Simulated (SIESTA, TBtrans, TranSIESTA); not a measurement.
# 5 layers of graphene between Ni(111) leads, 3.2 Å off each face: electron transport, part 3 of 4

Aim: the magnetoresistance of 5 layers of graphene between Ni(111) leads, 3.2 Å off each face. The current runs along the third cell vector; the first and last atoms are layers of the leads.

SIESTA 5.4.2, TranSIESTA 5.4.2 and TBtrans 5.4.2; PBE, numerical atomic orbitals (DZP), PseudoDojo norm-conserving files converted to PSML; Green functions with half-infinite leads (the session's first sound run).

So far. Step 2 (The electrode): SIESTA lists orbital radii in bohr. The longest on the lead's atoms, 6.17 bohr, is 3.26 Å, so two such orbitals overlap up to 6.53 Å; the nearest atoms of layers two apart are 14.30 Å apart. The projectors of the pseudopotentials let the Hamiltonian reach a little farther than the overlap. Step 3 (Self-consistent junction, 0 V, case parallel): The open region is not held to a fixed charge; it ends 6.6e-5 electron over neutrality, which is small.

**4. T(E) at 0 V, case parallel**

This step: PBE, numerical atomic orbitals (DZP), PseudoDojo norm-conserving files converted to PSML; open system by non-equilibrium Green functions (TBtrans 5.4.2).

T(E) comes from the Green function of the saved Hamiltonian with both leads attached, energy by energy.

The input, TBT.fdf:

```
TS.Voltage 0 eV
%block TBT.k
  20 0 0 0.0
  0 20 0 0.0
  0 0 1 0.0
%endblock TBT.k
%block TBT.Contour.line
  from -1.02 eV to 1.02 eV
  delta 0.04 eV
  method mid-rule
%endblock TBT.Contour.line
TBT.T.Bulk true
TBT.DOS.Gf true
TBT.T.Eig 0
TBT.Elecs.Eta 0.0001 eV
%include DEV.fdf
```

Run with:

```console
> OMP_NUM_THREADS=1 mpirun -n 8 tbtrans TBT.fdf > parallel.tbt0.out
```

The log of the run:

```text
[set-up: chosen lines alone; mixer, timer, moment and ruler lines and repeats of a warning are left out throughout]
                           *  WELCOME TO TBtrans  *
reinit: Reading from file TBT.fdf
reinit: System Label: DEV
tbt: Number of transport k-points = 202
tbt: Electronic temperature (reference)             =  300.0000 K
tbt: No applied bias
tbt:           >> Electrodes <<
tbt: >> Left
tbt:   Chemical shift                               =    0.000000 eV
tbt:   Electronic temperature                       =  300.000000 K
tbt:   Electrode self-energy imaginary Eta          =  0.1000E-03 eV
tbt: >> Right
tbt:   Chemical shift                               =    0.000000 eV
tbt:   Electronic temperature                       =  300.000000 K
tbt:   Electrode self-energy imaginary Eta          =  0.1000E-03 eV
ts:              >> TBtrans contour <<
 Left principal cell is perfect!
 Right principal cell is perfect!
Region (17): [A]-device
  [ 7 -- 23 ]
  [ 1 -- 6 ]
  [ 7 -- 9 ]
  [ 24 -- 29 ]
  [ 21 -- 23 ]
Region (6): [TRI] device region
tbt: [memory] sum of electrode and sparse: 9.873 MB
tbt: Estimated file size of DEV.TBT_UP.nc: 19.426 MB
[...]
Currents (ensure entire Fermi function window):
Left -> Right, V [V] / I [A]:  0.00000     V /  0.00000     A
Left -> Right, V [V] / P [W]:  0.00000     V /  0.00000     W
[...]
tbt: Estimated file size of DEV.TBT_DN.nc: 19.426 MB
[...]
Currents (ensure entire Fermi function window):
Left -> Right, V [V] / I [A]:  0.00000     V /  0.00000     A
Left -> Right, V [V] / P [W]:  0.00000     V /  0.00000     W
```

Elapsed: 5.6 min, on 8 MPI ranks of Arm Neoverse V2, shared host; peak memory 0.52 GiB.

Numbers from this step:

```
transmission of spin up   : 3.80e-8
transmission of spin down : 0.004555
open channels, spin up    : 0.6520
open channels, spin down  : 1.828
conductance               : 0.002706 G₀
conductance per area      : 3.91e12 S/m²
```

Each spin. Transmission against energy, zero at the Fermi level:

```
energy (eV)       up     down
     -1.000   0.0176   4.7e-7
     -0.960   0.0167   3.8e-7
     -0.920   0.0231  0.00127
     -0.880   0.0168  0.00597
     -0.840  0.00390   0.0101
     -0.800   9.7e-4  0.00487
     -0.720   3.2e-7   5.2e-4
     -0.680   3.1e-8   2.3e-4
     -0.640   2.7e-8   1.8e-6
     -0.560   2.6e-8   3.5e-7
     -0.520   2.6e-8   2.4e-7
     -0.440   2.7e-8   2.1e-7
     -0.400   2.8e-8   9.3e-7
     -0.360   2.9e-8   2.9e-6
     -0.280   3.1e-8   2.7e-7
     -0.240   3.2e-8   1.5e-7
     -0.200   3.3e-8   1.2e-7
     -0.120   3.5e-8   9.5e-8
     -0.080   3.6e-8   1.0e-5
     -0.040   3.7e-8  0.00330
      0.000   3.8e-8  0.00455
      0.040   3.9e-8   0.0140
      0.080   3.9e-8  0.00495
      0.120   3.7e-8  0.00297
      0.200   4.0e-8   5.9e-7
      0.240   4.2e-8   9.1e-7
      0.280   4.5e-8   8.5e-8
      0.360   5.0e-8   7.7e-8
      0.400   5.3e-8   6.5e-8
      0.440   5.7e-8   6.7e-8
      0.520   6.5e-8   7.4e-8
      0.560   7.0e-8   7.1e-8
      0.640   8.3e-8   6.0e-8
      0.680   9.2e-8   6.3e-8
      0.720   1.0e-7   6.6e-8
      0.800   2.6e-7   9.2e-8
      0.840   5.4e-7   1.5e-7
      0.880   1.3e-6   3.0e-7
      0.960   1.5e-5   2.1e-6
      1.000   7.8e-5   6.5e-6
```

At the mean Fermi level; k in fractions of b1, b2. Transmission by k, spin up, the first 40 of 202 rows:

```
   k1         k2  weight         t
-0.45   3.32e-17   0.005   1.27e-9
 -0.4   4.54e-17   0.005  7.08e-10
-0.35  -1.37e-17   0.005   2.97e-9
 -0.3  -1.43e-18   0.005   1.12e-8
-0.25   1.05e-17   0.005   2.90e-8
 -0.2   2.27e-17   0.005   7.28e-8
-0.15  -7.17e-19   0.005   1.61e-7
 -0.1   1.14e-17   0.005   3.02e-7
-0.05   5.68e-18   0.005   4.10e-7
    0          0  0.0025  2.60e-10
  0.5  -2.10e-17  0.0025   6.65e-8
-0.45       0.05   0.005   3.38e-9
 -0.4       0.05   0.005   1.24e-9
-0.35       0.05   0.005  5.18e-10
 -0.3       0.05   0.005   7.02e-9
-0.25       0.05   0.005   1.88e-8
 -0.2       0.05   0.005   4.37e-8
-0.15       0.05   0.005   1.07e-7
 -0.1       0.05   0.005   1.95e-7
-0.05       0.05   0.005   3.82e-7
    0       0.05   0.005   4.10e-7
 0.05       0.05   0.005   4.10e-7
  0.1       0.05   0.005   3.83e-7
 0.15       0.05   0.005   1.95e-7
  0.2       0.05   0.005   1.07e-7
 0.25       0.05   0.005   4.37e-8
  0.3       0.05   0.005   1.88e-8
 0.35       0.05   0.005   7.02e-9
  0.4       0.05   0.005  5.17e-10
 0.45       0.05   0.005   1.24e-9
  0.5       0.05   0.005   3.37e-9
-0.45        0.1   0.005  9.41e-19
 -0.4        0.1   0.005  1.35e-19
-0.35        0.1   0.005  1.32e-10
 -0.3        0.1   0.005   3.90e-9
-0.25        0.1   0.005   1.15e-8
 -0.2        0.1   0.005   2.30e-8
-0.15        0.1   0.005   5.26e-8
 -0.1        0.1   0.005   1.22e-7
-0.05        0.1   0.005   1.95e-7
```

Mulliken DOS an atom, spin up over height of the atomic layer and energy from the Fermi level.

log10 of the mean of each cell in states/eV. Values, 12 rows by 12 columns:
```
-0.7 -0.8 -0.8 -1.8 -2.7 -3.7 -2.9 -1.9 -0.7 -0.8 -0.7 -0.8
-0.8 -0.9 -0.8 -2.1 -3.2 -3.8 -3.3 -2.3 -0.8 -0.9 -0.8 -0.8
-0.9 -1.0 -0.8 -0.7 -2.7 -0.7 -2.5 -0.7 -0.8 -1.0 -0.9 -0.9
-0.9 -0.9 -0.8 -2.4 -3.0 -3.1 -3.1 -2.5 -0.8 -0.9 -0.9 -0.8
-0.8 -0.7 -0.7 -2.6 -3.8 -4.6 -3.9 -2.7 -0.7 -0.7 -0.8 -0.8
-0.7 -0.8 -0.8 -2.6 -4.0 -4.0 -4.0 -2.7 -0.8 -0.8 -0.7 -0.7
-0.9 -0.9 -0.8 -2.7 -3.9 -4.6 -3.9 -2.7 -0.8 -0.9 -0.9 -0.9
-0.8 -0.8 -0.7 -2.7 -4.1 -5.1 -4.1 -2.8 -0.7 -0.8 -0.8 -0.8
-0.6 -0.7 -0.7 -2.8 -4.1 -5.2 -4.1 -2.8 -0.7 -0.7 -0.6 -0.6
-0.2 -0.2 -0.2 -2.6 -3.8 -4.4 -3.9 -2.7 -0.2 -0.2 -0.2 -0.1
 0.4  0.4  0.4 -1.9 -2.5 -2.8 -2.6 -1.9  0.4  0.4  0.4  0.4
 0.2  0.2  0.3 -1.5 -1.6 -1.9 -1.7 -1.5  0.3  0.2  0.2  0.2
```
Columns: height of the atomic layer (Å) from 13.2 to 43.1 (not evenly spaced); rows upwards: energy from the Fermi level (eV) from -1 to 1.

At the mean Fermi level; k in fractions of b1, b2. Transmission by k, spin down, the first 40 of 202 rows:

```
   k1         k2  weight         t
-0.45   3.32e-17   0.005   2.08e-8
 -0.4   4.54e-17   0.005   2.02e-9
-0.35  -1.37e-17   0.005   1.81e-8
 -0.3  -1.43e-18   0.005   3.32e-8
-0.25   1.05e-17   0.005   7.10e-8
 -0.2   2.27e-17   0.005   1.48e-7
-0.15  -7.17e-19   0.005   2.57e-7
 -0.1   1.14e-17   0.005   3.35e-7
-0.05   5.68e-18   0.005   6.13e-7
    0          0  0.0025   4.03e-8
  0.5  -2.10e-17  0.0025   6.52e-7
-0.45       0.05   0.005   5.08e-8
 -0.4       0.05   0.005   2.83e-9
-0.35       0.05   0.005   1.33e-8
 -0.3       0.05   0.005   3.98e-8
-0.25       0.05   0.005   5.45e-8
 -0.2       0.05   0.005   1.06e-7
-0.15       0.05   0.005   1.98e-7
 -0.1       0.05   0.005   2.90e-7
-0.05       0.05   0.005   4.07e-7
    0       0.05   0.005   6.13e-7
 0.05       0.05   0.005   6.13e-7
  0.1       0.05   0.005   4.06e-7
 0.15       0.05   0.005   2.90e-7
  0.2       0.05   0.005   1.98e-7
 0.25       0.05   0.005   1.06e-7
  0.3       0.05   0.005   5.44e-8
 0.35       0.05   0.005   3.96e-8
  0.4       0.05   0.005   1.32e-8
 0.45       0.05   0.005   2.54e-9
  0.5       0.05   0.005   5.09e-8
-0.45        0.1   0.005  2.16e-15
 -0.4        0.1   0.005   1.29e-8
-0.35        0.1   0.005  4.46e-10
 -0.3        0.1   0.005   1.82e-8
-0.25        0.1   0.005   4.23e-8
 -0.2        0.1   0.005   6.93e-8
-0.15        0.1   0.005   1.40e-7
 -0.1        0.1   0.005   2.44e-7
-0.05        0.1   0.005   2.90e-7
```

Mulliken DOS an atom, spin down over height of the atomic layer and energy from the Fermi level.

log10 of the mean of each cell in states/eV. Values, 12 rows by 12 columns:
```
-0.6 -0.7 -0.6 -2.1 -3.0 -3.9 -3.4 -2.3 -0.6 -0.6 -0.6 -0.6
-0.8 -0.9 -0.7 -2.3 -3.5 -4.4 -3.8 -2.6 -0.7 -0.9 -0.8 -0.8
-0.8 -0.8 -0.6 -2.5 -3.6 -4.2 -3.8 -2.7 -0.6 -0.9 -0.8 -0.8
-0.4 -0.5 -0.3 -2.6 -3.8 -4.6 -3.8 -2.7  0.0 -0.4 -0.4 -0.4
 0.1  0.2  0.1 -2.1 -3.2 -3.3 -3.3 -2.1  0.1  0.2  0.1  0.1
 0.3  0.3  0.3 -1.7 -1.8 -2.4 -1.9 -1.7  0.4  0.3  0.3  0.3
 0.1  0.1  0.2 -1.7 -2.1 -2.0 -2.2 -1.8  0.2  0.1  0.1  0.1
 0.0  0.1  0.2 -2.1 -3.6 -4.7 -3.6 -2.2  0.2  0.1  0.0  0.1
 0.0  0.1  0.3 -2.1 -3.5 -4.7 -3.5 -2.2  0.3  0.1  0.0  0.1
 0.1  0.0  0.1 -2.1 -3.1 -3.7 -2.8 -2.1  0.1  0.0  0.1  0.1
 0.2  0.0  0.1 -1.8 -2.4 -2.1 -2.4 -1.8  0.1  0.0  0.2  0.1
 0.0  0.0  0.1 -1.8 -2.4 -2.0 -2.5 -1.8  0.1  0.0  0.0  0.0
```
Columns: height of the atomic layer (Å) from 13.2 to 43.1 (not evenly spaced); rows upwards: energy from the Fermi level (eV) from -1 to 1.

Each spin. The open channels of the lead by energy, zero at the Fermi level:

```
energy (eV)     up   down
     -1.000   1.72   1.36
     -0.960   1.85   1.37
     -0.880   1.96   1.51
     -0.840   2.05   1.54
     -0.800   2.21   1.59
     -0.720   1.91   1.60
     -0.680   1.38   1.59
     -0.640   1.11   1.48
     -0.560  0.512   1.49
     -0.520  0.517   1.57
     -0.440  0.577   1.46
     -0.400  0.577   1.49
     -0.360  0.606   1.41
     -0.280  0.592   1.44
     -0.240  0.592   1.55
     -0.200  0.592   1.69
     -0.120  0.622   1.56
     -0.080  0.622   1.59
     -0.040  0.652   1.68
      0.000  0.652   1.83
      0.040  0.682   1.77
      0.080  0.682   1.87
      0.120  0.682   1.82
      0.200  0.697   1.32
      0.240  0.697   1.18
      0.280  0.697  0.994
      0.360  0.697  0.785
      0.400  0.727  0.681
      0.440  0.727  0.651
      0.520  0.727  0.637
      0.560  0.727  0.667
      0.640  0.727  0.637
      0.680  0.757  0.637
      0.720  0.772  0.641
      0.800  0.759  0.667
      0.840  0.787  0.667
      0.880  0.802  0.697
      0.960  0.787  0.727
      1.000  0.787  0.727
```

Each spin; device region. The density of states by energy, zero at the Fermi level; read off at these points; values in states/eV:

```
energy (eV)     up  down
     -1.000   10.4  7.48
     -0.920   12.4  8.34
     -0.880   13.9  8.51
     -0.800   18.6  9.35
     -0.720   21.6  8.48
     -0.640   8.19  7.92
     -0.600   2.25  7.74
     -0.520   1.05  8.69
     -0.440   1.30  9.29
     -0.360   2.38  9.71
     -0.320   1.73  7.25
     -0.240   1.03  8.67
     -0.160  0.974  9.18
     -0.120   1.02  7.54
     -0.040  0.931  10.3
      0.000  0.912  11.3
      0.040   1.08  13.0
      0.120   1.11  18.0
      0.160   1.75  15.0
      0.240   1.22  10.6
      0.320   1.06  6.94
      0.360  0.999  4.20
      0.440   1.01  4.75
      0.520  0.965  1.51
      0.600   5.64  1.18
      0.640  0.860  1.12
      0.720  0.969  1.04
      0.800  0.983  1.20
      0.880   1.46  1.62
      0.920   1.30  2.01
      1.000   1.16  1.57
```

The conductance is 0.00271 G0. That is a thermal mean; T at the Fermi level itself gives 0.00228 G0, and T(E) is not smooth near it. By hand: With G0 = 2e²/h = 77.48 µS, G = 0.00271 × 77.48 µS = 0.210 µS, a resistance of 4.77 MΩ a cell. Per area that is a resistance of 0.256 Ω µm². The largest transmission for spin up lies at k = (0.00, 0.05), 4.1e-7. The largest transmission for spin down lies at k = (-0.30, 0.35), 0.30.

**5. The second electrode, moments turned, case antiparallel**

This step: PBE, numerical atomic orbitals (DZP), PseudoDojo norm-conserving files converted to PSML; periodic bulk run (SIESTA 5.4.2).

System of this step: principal layer of the right lead, moments turned. The cell holds 6 atoms: 6 Ni. Its edges and angles: a = 2.489 Å, b = 2.489 Å, c = 12.194 Å, α = 90.0°, β = 90.0°, γ = 60.0°. The structure's axis is c.

With opposed moments the two leads differ, so the upper one needs an electrode run of its own, started with the moments turned.

The input, ELECR.fdf:

```
SystemLabel ELECR
NumberOfAtoms 6
NumberOfSpecies 2
%block ChemicalSpeciesLabel
  1 28 Ni
  2 6 C
%endblock ChemicalSpeciesLabel
LatticeConstant 1.0 Ang
%block LatticeVectors
  2.489016 0.000000 0.000000
  1.244508 2.155551 0.000000
  0.000000 0.000000 12.193638
%endblock LatticeVectors
AtomicCoordinatesFormat Ang
%block AtomicCoordinatesAndAtomicSpecies
  0.000000 0.000000 1.016136 1
  1.244508 0.718517 3.048409 1
  2.489016 1.437034 5.080682 1
  0.000000 0.000000 7.112955 1
  1.244508 0.718517 9.145228 1
  2.489016 1.437034 11.177501 1
%endblock AtomicCoordinatesAndAtomicSpecies
%block DM.InitSpin
  1 -0.70
  2 -0.70
  3 -0.70
  4 -0.70
  5 -0.70
  6 -0.70
%endblock DM.InitSpin
XC.Functional GGA
XC.Authors PBE
PAO.BasisSize DZP
PAO.EnergyShift 0.01 Ry
PAO.SplitNorm 0.15
Mesh.Cutoff 300 Ry
ElectronicTemperature 300 K
Spin polarized
MaxSCFIterations 200
SCF.MustConverge true
SCF.DM.Tolerance 0.0001
SCF.H.Tolerance 0.001 eV
SCF.Mixer.Method Pulay
SCF.Mixer.Weight 0.05
SCF.Mixer.History 10
WriteMullikenPop 1
%block kgrid.MonkhorstPack
  10 0 0 0.0
  0 10 0 0.0
  0 0 8 0.0
%endblock kgrid.MonkhorstPack
Diag.ParallelOverK true
TS.HS.Save true
TS.DE.Save true
```

Run with:

```console
> OMP_NUM_THREADS=1 mpirun -n 8 siesta ELECR.fdf > antiparallel.lead2.out
```

The log of the run:

```text
[set-up: chosen lines alone; mixer, timer, moment and ruler lines and repeats of a warning are left out throughout]
                           *  WELCOME TO SIESTA  *
reinit: Reading from file ELECR.fdf
reinit: System Label: ELECR
Semicore shell(s) with  8 electrons included in the valence for Ni
# WARNING: This information might be incomplete!
siesta: System type = bulk
initatomlists: Number of atoms, orbitals, and projectors:      6   114   108
redata: Spin configuration                          = collinear
redata: Mesh Cutoff                                 =   300.0000 Ry
redata: Max. number of SCF Iter                     =      200
Total number of electrons:   108.000000
siesta: k-grid: Number of k-points = 449
Attempting to read DM from file... Failed...
InitMesh: MESH = 24 x 24 x 128 = 73728
InitMesh: Mesh cutoff (required, used) =   300.000   304.548 Ry
[...]
iscf     Eharris(eV)        E_KS(eV)     FreeEng(eV)     dDmax    Ef(eV) dHmax(eV)
   scf:    1   -27324.730783   -27365.051158   -27365.072495  0.735784 -0.935571 13.517261
   scf:    2   -27377.979139   -27371.724708   -27371.746431  0.105620 -1.374324 11.348470
   scf:    3   -27391.198028   -27387.161372   -27387.187017  0.440985 -3.643233  0.229629
   scf:    4   -27387.175530   -27387.174292   -27387.199496  0.014086 -3.572361  0.379169
   scf:    5   -27387.222342   -27387.198037   -27387.222267  0.027364 -3.573180  0.052376
   scf:    6   -27387.198123   -27387.198149   -27387.222235  0.003064 -3.564340  0.082583
   scf:    7   -27387.202215   -27387.200147   -27387.223770  0.004161 -3.568168  0.040405
   scf:    8   -27387.200877   -27387.200511   -27387.223995  0.001436 -3.569666  0.023234
   scf:    9   -27387.200699   -27387.200607   -27387.224051  0.000488 -3.569501  0.034382
   scf:   10   -27387.201290   -27387.200936   -27387.224192  0.002308 -3.568435  0.006626
   scf:   11   -27387.200929   -27387.200933   -27387.224189  0.000056 -3.568829  0.008406
   scf:   12   -27387.200989   -27387.200963   -27387.224196  0.000164 -3.565099  0.001291
   scf:   13   -27387.200962   -27387.200962   -27387.224196  0.000008 -3.565230  0.001057
   scf:   14   -27387.200965   -27387.200964   -27387.224196  0.000032 -3.565245  0.000302
SCF Convergence by DM+H criterion
max |DM_out - DM_in|         :     0.0000321486
max |H_out - H_in|      (eV) :     0.0003021543
SCF cycle converged after 14 iterations
[...]
siesta: E_KS(eV) =           -27387.2010
[...]
Max    0.001559    constrained
[...]
siesta: Final energy (eV):
siesta:  Band Struct. =   -4056.748697
siesta:       Kinetic =   12938.394400
siesta:       Hartree =    7640.354044
siesta:         Edftu =       0.000000
siesta:       Eso     =       0.000000
siesta:    Ext. field =       0.000000
siesta:         Exch. =   -3319.938984
siesta:         Corr. =    -180.632833
siesta:     Bulk bias =       0.000000
siesta:   Exch.-corr. =   -3500.571817
siesta:  Ion-electron =  -28648.585620
siesta:       Ion-ion =  -15816.791971
siesta:       Ekinion =       0.000000
siesta: D3 dispersion =       0.000000
siesta:         Total =  -27387.200964
siesta:         Fermi =      -3.565245
[...]
WARNING: BASIS_ENTHALPY and BASIS_HARRIS_ENTHALPY files are deprecated. They will be removed in future releases.
[...]
Mulliken Atomic Populations:
Atom #   charge [q] valence [e]      Sz [e]  Species
     1     0.000006   17.999994   -0.695874  Ni
     2    -0.000012   18.000012   -0.695840  Ni
     3     0.000006   17.999994   -0.695874  Ni
     4     0.000006   17.999994   -0.695874  Ni
     5    -0.000012   18.000012   -0.695840  Ni
     6     0.000006   17.999994   -0.695874  Ni
-------------------------------------------
 Total     0.000000               -4.175176
[...]
Job completed
Job completed
```

Elapsed: 18 s, on 8 MPI ranks; peak memory 1.4 GiB.

This step gave:

```
orbitals : 114
```

Mulliken moment by atom:

```
atom  Mulliken moment (μB)
 Ni1                -0.696
 Ni2                -0.696
 Ni3                -0.696
 Ni4                -0.696
 Ni5                -0.696
 Ni6                -0.696
```

[end of part 3 of 4]

[Logs are printed without paths, hosts, clocks, repeated set-up lines and the standing remarks that a program may print on its own settings, such as how far it seeks lower states.]

[Hosts, paths, dates, database ids (printed as entryN), source tags and the programs' standing remarks are cut or masked in the printed files.]

[The hand estimate by Mott's formula is printed only where it lies within 25 % of the full integral.]
